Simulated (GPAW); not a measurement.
# Collinear magnetic orders of MnGa5P6 (GaP24x311 Mn2 nn) with GPAW

Aim: find out whether MnGa5P6 (GaP24x311 Mn2 nn) carries moments, and which collinear order costs least.

Calculated with GPAW 26.7.0; PBE with U = 4 eV on Mn d; plane waves with GPAW's PAW setups, scalar-relativistic.

## 1. The structure

It takes space group P222_1 (No. 17, orthorhombic). Conventional cell: a = 5.451 Å, b = 16.353 Å, c = 5.451 Å, α = 90.00°, β = 90.00°, γ = 90.00°. Nearest to Mn lie 4 P at 2.36 Å. Nearest to P lie 1 Mn at 2.36 Å and 3 Ga at 2.36 Å. Nearest to Ga lie 4 P at 2.36 Å. Ga has 4 P at 2.36 Å nearest. P has 4 Ga at 2.36 Å nearest. Ga has 4 P at 2.36 Å nearest. substitutional dopants on the host's lattice, its constants typed without a cited source, atoms not relaxed. Farther neighbours are not listed.

The cell is a made-up one and need not be a known phase.

## 2. Run 1 (ferro ++)

The parallel start comes first: it fits the smallest cell, keeps the most symmetry and shows whether parallel moments form. A Hubbard term is added for the open shell, at a value in common use.

File order1.py:

```python
import json
import numpy as np
from ase import Atoms
from ase.parallel import paropen, parprint
from gpaw import GPAW

atoms = Atoms(['Mn', 'P', 'Ga', 'P', 'Ga', 'P', 'Ga', 'P', 'Ga', 'P', 'Ga', 'P', 'Ga', 'P', 'Ga', 'P', 'Ga', 'P', 'Ga', 'P', 'Mn', 'P', 'Ga', 'P'],
    cell=[[16.353, 0.0, 0.0],
         [0.0, 5.451, 0.0],
         [0.0, 0.0, 5.451]],
    scaled_positions=[[0.0, 0.0, 0.0],
         [0.083333, 0.25, 0.25],
         [0.0, 0.5, 0.5],
         [0.083333, 0.75, 0.75],
         [0.166667, 0.0, 0.5],
         [0.25, 0.25, 0.75],
         [0.166667, 0.5, 0.0],
         [0.25, 0.75, 0.25],
         [0.333333, 0.0, 0.0],
         [0.416667, 0.25, 0.25],
         [0.333333, 0.5, 0.5],
         [0.416667, 0.75, 0.75],
         [0.5, 0.0, 0.5],
         [0.583333, 0.25, 0.75],
         [0.5, 0.5, 0.0],
         [0.583333, 0.75, 0.25],
         [0.666667, 0.0, 0.0],
         [0.75, 0.25, 0.25],
         [0.666667, 0.5, 0.5],
         [0.75, 0.75, 0.75],
         [0.833333, 0.0, 0.5],
         [0.916667, 0.25, 0.75],
         [0.833333, 0.5, 0.0],
         [0.916667, 0.75, 0.25]],
    pbc=True,
    magmoms=[4.5, 0.0, 0.0, 0.0, 0.0, 0.0, 0.0, 0.0, 0.0, 0.0, 0.0, 0.0, 0.0, 0.0, 0.0, 0.0, 0.0, 0.0, 0.0, 0.0, 4.5, 0.0, 0.0, 0.0])
atoms.calc = GPAW(mode={'name': 'pw', 'ecut': 450},
    xc='PBE',
    kpts={'size': (2, 5, 5), 'gamma': True},
    occupations={'name': 'fermi-dirac', 'width': 0.05},
    convergence={'density': 1e-05, 'energy': 1e-05},
    maxiter=200,
    mixer={'name': 'pulay', 'beta': 0.05, 'nmaxold': 6, 'weight': 50},
    setups={'Mn': ':d,4.0'},
    symmetry={'tolerance': 1e-4},
    txt='order1.txt')
e = atoms.get_potential_energy(force_consistent=True)
res = {'free_energy': e, 'energy_sigma0': atoms.get_potential_energy(), 'fermi_energy': atoms.calc.get_fermi_level()}
res['moments'] = atoms.get_magnetic_moments().tolist()
res['total'] = atoms.get_magnetic_moment()
parprint('site moments (muB):', np.round(res['moments'], 3))
parprint(f"total moment: {res['total']:.3f} muB")
parprint(f'free energy: {e:.6f} eV')
atoms.calc.write('order1.gpw')
with paropen('results.json', 'w') as f:
    json.dump(res, f)
```

Started as:

```sh
$ OMP_NUM_THREADS=1 mpirun -n 4 gpaw python order1.py > order1.log
```

Numbers of over 12 decimals in the logs are rounded to 6 here.

Log:

```text
site moments (muB): [ 4.125e+00 -6.600e-02  3.100e-02 -6.600e-02  7.000e-03 -1.000e-02
  9.000e-03 -1.000e-02 -1.000e-03 -7.000e-03 -1.000e-03 -7.000e-03
 -1.000e-03 -1.000e-02 -1.000e-03 -1.000e-02  7.000e-03 -6.600e-02
  9.000e-03 -6.600e-02  4.125e+00 -1.360e-01  3.100e-02 -1.360e-01]
total moment: 8.001 muB
free energy: -116.870395 eV

--- order1.txt ---
Input parameters:
  mode=PW(ecut=450),
  convergence={'density': 1e-05, 'energy': 1e-05},
  kpts=MonkhorstPack(size=(2, 5, 5), gamma=True),
  maxiter=200,
  mixer=Pulay(name='pulay', nmaxold=6, beta=0.05, weight=50, sigma=0.015, g_ss=None),
  occupations=Occupations(name='fermi-dirac', width=0.05),
  setups={'Mn': ':d,4.0'},
  symmetry=Symmetry(tolerance=0.0001),
  xc=XC(name='PBE')

Diagonalizing LCAO Hamiltonian
Converting LCAO to pw mode
    .---------------------------------------.
   /|                                       |
  / |  P            P            P          |
 *  |                                       |
 |  |       P            P            P     |
 |Ga|           Ga           Ga             |
 |  |        P             P            P   |
 |  .P--Ga--------P--Ga---------P-Mn--------.
 | /                                       /
 |/      Ga            Ga           Ga    /
 Mn-----------Ga------------Ga-----------*

Atoms  # Å, Bohr magnetons
|    | symbol |         x |        y |        z |    initial magnetic moments |
|----|--------|-----------|----------|----------|-----------------------------|
|  0 |     Mn |  0.000000 | 0.000000 | 0.000000 | ( 0.0000,  0.0000,  4.5000) |
|  1 |      P |  1.362745 | 1.362750 | 1.362750 | ( 0.0000,  0.0000,  0.0000) |
|  2 |     Ga |  0.000000 | 2.725500 | 2.725500 | ( 0.0000,  0.0000,  0.0000) |
|  3 |      P |  1.362745 | 4.088250 | 4.088250 | ( 0.0000,  0.0000,  0.0000) |
|  4 |     Ga |  2.725505 | 0.000000 | 2.725500 | ( 0.0000,  0.0000,  0.0000) |
|  5 |      P |  4.088250 | 1.362750 | 4.088250 | ( 0.0000,  0.0000,  0.0000) |
|  6 |     Ga |  2.725505 | 2.725500 | 0.000000 | ( 0.0000,  0.0000,  0.0000) |
|  7 |      P |  4.088250 | 4.088250 | 1.362750 | ( 0.0000,  0.0000,  0.0000) |
|  8 |     Ga |  5.450995 | 0.000000 | 0.000000 | ( 0.0000,  0.0000,  0.0000) |
|  9 |      P |  6.813755 | 1.362750 | 1.362750 | ( 0.0000,  0.0000,  0.0000) |
| 10 |     Ga |  5.450995 | 2.725500 | 2.725500 | ( 0.0000,  0.0000,  0.0000) |
| 11 |      P |  6.813755 | 4.088250 | 4.088250 | ( 0.0000,  0.0000,  0.0000) |
| 12 |     Ga |  8.176500 | 0.000000 | 2.725500 | ( 0.0000,  0.0000,  0.0000) |
| 13 |      P |  9.539245 | 1.362750 | 4.088250 | ( 0.0000,  0.0000,  0.0000) |
| 14 |     Ga |  8.176500 | 2.725500 | 0.000000 | ( 0.0000,  0.0000,  0.0000) |
| 15 |      P |  9.539245 | 4.088250 | 1.362750 | ( 0.0000,  0.0000,  0.0000) |
| 16 |     Ga | 10.902005 | 0.000000 | 0.000000 | ( 0.0000,  0.0000,  0.0000) |
| 17 |      P | 12.264750 | 1.362750 | 1.362750 | ( 0.0000,  0.0000,  0.0000) |
| 18 |     Ga | 10.902005 | 2.725500 | 2.725500 | ( 0.0000,  0.0000,  0.0000) |
| 19 |      P | 12.264750 | 4.088250 | 4.088250 | ( 0.0000,  0.0000,  0.0000) |
| 20 |     Mn | 13.627495 | 0.000000 | 2.725500 | ( 0.0000,  0.0000,  4.5000) |
| 21 |      P | 14.990255 | 1.362750 | 4.088250 | ( 0.0000,  0.0000,  0.0000) |
| 22 |     Ga | 13.627495 | 2.725500 | 0.000000 | ( 0.0000,  0.0000,  0.0000) |
| 23 |      P | 14.990255 | 4.088250 | 1.362750 | ( 0.0000,  0.0000,  0.0000) |

Unit cell  # Å
| periodic |         x |        y |        z |   lengths |    angles |
|----------|-----------|----------|----------|-----------|-----------|
|      yes | 16.353000 | 0.000000 | 0.000000 | 16.353000 | 90.000000 |
|      yes |  0.000000 | 5.451000 | 0.000000 |  5.451000 | 90.000000 |
|      yes |  0.000000 | 0.000000 | 5.451000 |  5.451000 | 90.000000 |

Number of symmetries: 2

BZ-sampling:
  Number of BZ points: 50
  Number of IBZ points: 26

  Monkhorst-Pack size: [2, 5, 5]
  Monkhorst-Pack shift: [0.25, 0.0, 0.0]

K-points  # in reciprocal-cell coordinates
|     |                                coordinates |     weight |
|-----|--------------------------------------------|------------|
|   0 | (  0.00000000,   0.00000000,   0.00000000) | 0.02000000 |
|   1 | (  0.00000000,   0.00000000,   0.20000000) | 0.04000000 |
|   2 | (  0.00000000,   0.00000000,   0.40000000) | 0.04000000 |
|   3 | (  0.00000000,   0.20000000,  -0.40000000) | 0.04000000 |
|   4 | (  0.00000000,   0.20000000,  -0.20000000) | 0.04000000 |
|   5 | (  0.00000000,   0.20000000,   0.00000000) | 0.04000000 |
|   6 | (  0.00000000,   0.20000000,   0.20000000) | 0.04000000 |
|   7 | (  0.00000000,   0.20000000,   0.40000000) | 0.04000000 |
|   8 | (  0.00000000,   0.40000000,  -0.40000000) | 0.04000000 |
|   9 | (  0.00000000,   0.40000000,  -0.20000000) | 0.04000000 |
| ... |                                            |            |
|  25 | (  0.50000000,   0.40000000,   0.40000000) | 0.04000000 |

Plane wave coefficients: 10581
Cutoff: 450.000000 eV

Spin-components: 2 (collinear spins)
Bands:           82
Projectors:      122
Spin-degeneracy: 1
Datatype:        complex128

Parallelization:
  kpt:    4
  domain: 1
  band:   1

Density:
  Valence electrons: 120.0
  Components: 2
  Grid points: [81 27 27]
  Charge: 0.0  # |e|

Potential:
  Grid points: [81 27 27]

species:
  Mn:
    name:    Manganese
    Z:       25.0
    valence: 15
    core:    10
    charge:  0.0  # [|e|]
    Hubbard: {U: 4.0,  # eV
              l: 2,
              scale: True}
    compensation charges:
      type: gauss
      rc: 0.38  # [Å]
      lmax: 2
    cutoffs:
      filter: 2.14  # [Å]
      core: 0.86  # [Å]
    projectors
    | kind |    occ | energy [eV] | rcut [Å] |
    |------|--------|-------------|----------|
    |   3s |  2.000 |     -85.859 |    1.275 |
    |   4s |  2.000 |      -5.106 |    1.275 |
    |   3p |  6.000 |     -54.597 |    1.281 |
    |   4p |  0.000 |      -1.371 |    1.281 |
    |   3d |  5.000 |      -6.771 |    1.138 |
    |    d |        |      20.441 |    1.138 |

    Using partial waves for Mn as LCAO basis

  P:
    name:    Phosphorus
    Z:       15.0
    valence: 5
    core:    10
    charge:  0.0  # [|e|]
    compensation charges:
      type: gauss
      rc: 0.30  # [Å]
      lmax: 2
    cutoffs:
      filter: 1.69  # [Å]
      core: 1.81  # [Å]
    projectors
    | kind |    occ | energy [eV] | rcut [Å] |
    |------|--------|-------------|----------|
    |   3s |  2.000 |     -13.968 |    0.953 |
    |   3p |  3.000 |      -5.506 |    0.953 |
    |    s |        |      13.244 |    0.953 |
    |    p |        |      21.705 |    0.953 |
    |    d |        |       0.000 |    0.953 |

    Using partial waves for P as LCAO basis

  Ga:
    name:    Gallium
    Z:       31.0
    valence: 3
    core:    28
    charge:  0.0  # [|e|]
    compensation charges:
      type: gauss
      rc: 0.37  # [Å]
      lmax: 2
    cutoffs:
      filter: 2.06  # [Å]
      core: 4.17  # [Å]
    projectors
    | kind |    occ | energy [eV] | rcut [Å] |
    |------|--------|-------------|----------|
    |   4s |  2.000 |      -8.945 |    1.164 |
    |   4p |  1.000 |      -2.580 |    1.164 |
    |    s |        |      18.266 |    1.164 |
    |    p |        |      24.631 |    1.164 |
    |    d |        |       0.000 |    1.164 |

    Using partial waves for Ga as LCAO basis

Reference energy: -703509.855339  # eV

eigensolver:
  PPCG
  Converge bands: occupied
  niter=2

density mixing:
  Pulay-Mixer
  Linear mixing parameters: 0.05
  Old densities: 6
  Fourier metric: weight=50, sigma=0.015

occupation numbers:
  Fermi-Dirac:
    width: 0.0500  # eV

poisson solver:
  ecut: 3600.000000  # eV

xc functional:
  name: PBE with 2 nearest neighbor stencil

convergence criteria:
- Maximum integral of absolute [dens]ity change: 1e-05 electrons / valence electron
- Maximum [total energy] change in last 3 cyles: 1e-05 eV / valence electron
- Maximum integral of absolute [eigenst]ate change: 4e-08 eV^2 / valence electron
maximum number of iterations: 200

SCF iterations
|iter     |      energy | eigst |  dens |  magmom |
|---------|-------------|-------|-------|---------|
|iter:   1|       0s | -118.430641 | +0.16 |       |  +9.0189|
|iter:   2|      20s | -118.285714 | -1.14 | -0.88 |  +8.9684|
|iter:   3|      39s | -116.987308 | -1.44 | -0.92 |  +8.7186|
|iter:   4|      57s | -117.002274 | -1.15 | -1.10 |  +8.3285|
|iter:   5|      75s | -116.859979 | -2.28 | -1.41 |  +8.3103|
|iter:   6|      94s | -117.044593 | -2.19 | -1.47 |  +8.0190|
|iter:   7|     111s | -116.854674 | -2.57 | -1.63 |  +8.1572|
|iter:   8|     130s | -116.857678 | -2.25 | -1.74 |  +8.0014|
|iter:   9|     148s | -116.853815 | -3.31 | -2.33 |  +8.0293|
|iter:  10|     165s | -116.854222 | -3.76 | -2.30 |  +8.0134|
[... 12 iterations left out ...]
|iter:  23|     387s | -116.855720c| -7.38 | -3.81 |  +8.0006|
|iter:  24|     405s | -116.855731c| -7.08 | -3.88 |  +8.0005|
|iter:  25|     419s | -116.855734c| -7.49c| -4.06 |  +8.0005|
|iter:  26|     429s | -116.855736c| -7.60c| -4.15 |  +8.0005|
|iter:  27|     447s | -116.855739c| -7.61c| -4.22 |  +8.0006|
|iter:  28|     456s | -116.855740c| -8.34c| -4.46 |  +8.0007|
|iter:  29|     465s | -116.855741c| -8.12c| -4.62 |  +8.0007|
|iter:  30|     474s | -116.855742c| -8.17c| -4.83 |  +8.0007|
|iter:  31|     483s | -116.855742c| -8.19c| -4.97 |  +8.0008|
|iter:  32|     493s | -116.855742c| -8.31c| -5.22c|  +8.0008|

Converged in 32 steps
Energy contributions relative to reference atoms: (reference = -703509.855339)

Energy contributions:
  Kinetic:         301.562220
  Coulomb:        -263.958555
  Zero:              0.324335
  External:          0.000000
  Xc:             -154.769089
  Entropy:          -0.029306
  Spinorbit:         0.000000
  ----------------------------
  Free energy:    -116.870395
  Extrapolated:   -116.855742

dipole moment: (-78.291929, -79.946415, -81.645397)  # |e|*Ang

Total magnetic moment: (0.000000, 0.000000, 8.000760)

Local magnetic moments
|        x |        y |         z |
|----------|----------|-----------|
| 0.000000 | 0.000000 |  4.124790 |  # Mn   0
| 0.000000 | 0.000000 | -0.066073 |  # P    1
| 0.000000 | 0.000000 |  0.030624 |  # Ga   2
| 0.000000 | 0.000000 | -0.066073 |  # P    3
| 0.000000 | 0.000000 |  0.007135 |  # Ga   4
| 0.000000 | 0.000000 | -0.010329 |  # P    5
| 0.000000 | 0.000000 |  0.008703 |  # Ga   6
| 0.000000 | 0.000000 | -0.010329 |  # P    7
| 0.000000 | 0.000000 | -0.000900 |  # Ga   8
| 0.000000 | 0.000000 | -0.006760 |  # P    9
| 0.000000 | 0.000000 | -0.001107 |  # Ga  10
| 0.000000 | 0.000000 | -0.006760 |  # P   11
| 0.000000 | 0.000000 | -0.000900 |  # Ga  12
| 0.000000 | 0.000000 | -0.010330 |  # P   13
| 0.000000 | 0.000000 | -0.001107 |  # Ga  14
| 0.000000 | 0.000000 | -0.010330 |  # P   15
| 0.000000 | 0.000000 |  0.007135 |  # Ga  16
| 0.000000 | 0.000000 | -0.066071 |  # P   17
| 0.000000 | 0.000000 |  0.008703 |  # Ga  18
| 0.000000 | 0.000000 | -0.066071 |  # P   19
| 0.000000 | 0.000000 |  4.124801 |  # Mn  20
| 0.000000 | 0.000000 | -0.136366 |  # P   21
| 0.000000 | 0.000000 |  0.030624 |  # Ga  22
| 0.000000 | 0.000000 | -0.136366 |  # P   23

Fermi level: 4.886
Eigenvalues  # (at kpt = [0.000, 0.000, 0.000])
| band index |      eig [eV] | occ [0-1] |      eig [eV] | occ [0-1] |
|------------|---------------|-----------|---------------|-----------|
|          0 |       -76.327 |     1.000 |       -71.716 |     1.000 |
|        ... |               |           |               |           |
|         52 |         2.692 |     1.000 |         3.966 |     1.000 |
|         53 |         2.840 |     1.000 |         4.570 |     0.998 |
|         54 |         2.906 |     1.000 |         4.592 |     0.997 |
|         55 |         3.265 |     1.000 |         4.624 |     0.995 |
|         56 |         3.407 |     1.000 |         6.025 |     0.000 |
|         57 |         3.500 |     1.000 |         6.277 |     0.000 |
|         58 |         3.524 |     1.000 |         6.397 |     0.000 |
|         59 |         4.267 |     1.000 |         6.427 |     0.000 |
|         60 |         4.317 |     1.000 |         6.583 |     0.000 |
|         61 |         4.396 |     1.000 |         6.652 |     0.000 |
|         62 |         4.428 |     1.000 |         6.667 |     0.000 |
|         63 |         5.575 |     0.000 |         7.074 |     0.000 |
|         64 |         5.608 |     0.000 |         7.113 |     0.000 |
|         65 |         5.720 |     0.000 |         7.382 |     0.000 |
|         66 |         6.635 |     0.000 |         7.415 |     0.000 |
|        ... |               |           |               |           |
|         81 |         8.758 |     0.000 |         9.366 |     0.000 |

No gap
No difference between direct/indirect transitions
```

The job ended after 8.7 min (4 MPI ranks of Intel Xeon Platinum 8488C (Sapphire Rapids), shared host; peak memory 2.2 GiB; 35 min of CPU time).

Spin moment in the augmentation sphere by atom:

```
atom  spin moment in the augmentation sphere (μB)
 Mn1                                         4.12
  P2                                        -0.07
 Ga3                                         0.03
  P4                                        -0.07
 Ga5                                         0.01
  P6                                        -0.01
 Ga7                                         0.01
  P8                                        -0.01
 Ga9                                         0.00
 P10                                        -0.01
Ga11                                         0.00
 P12                                        -0.01
Ga13                                         0.00
 P14                                        -0.01
Ga15                                         0.00
 P16                                        -0.01
Ga17                                         0.01
 P18                                        -0.07
Ga19                                         0.01
 P20                                        -0.07
Mn21                                         4.12
 P22                                        -0.14
Ga23                                         0.03
 P24                                        -0.14
```

Numbers from this step:

```
magnetization : 8.001 μB
final state   : ferromagnetic
```

After 32 cycles the largest moment stands at 4.12 μB.

(Continued in part 2 of 2.)

[Logs and program files are shortened in this print: banners, set-up blocks, solver, clock and traceback lines can be left out without a mark of their own.]

[Logs are printed without paths, hosts, clocks, repeated set-up lines and the standing remarks that a program may print on its own settings, such as how far it seeks lower states.]

[Hosts, paths, dates, database ids (printed as entryN), source tags and the programs' standing remarks are cut or masked in the printed files.]

[Where a cell is said to come from a database of computed structures, the database is the Materials Project.]
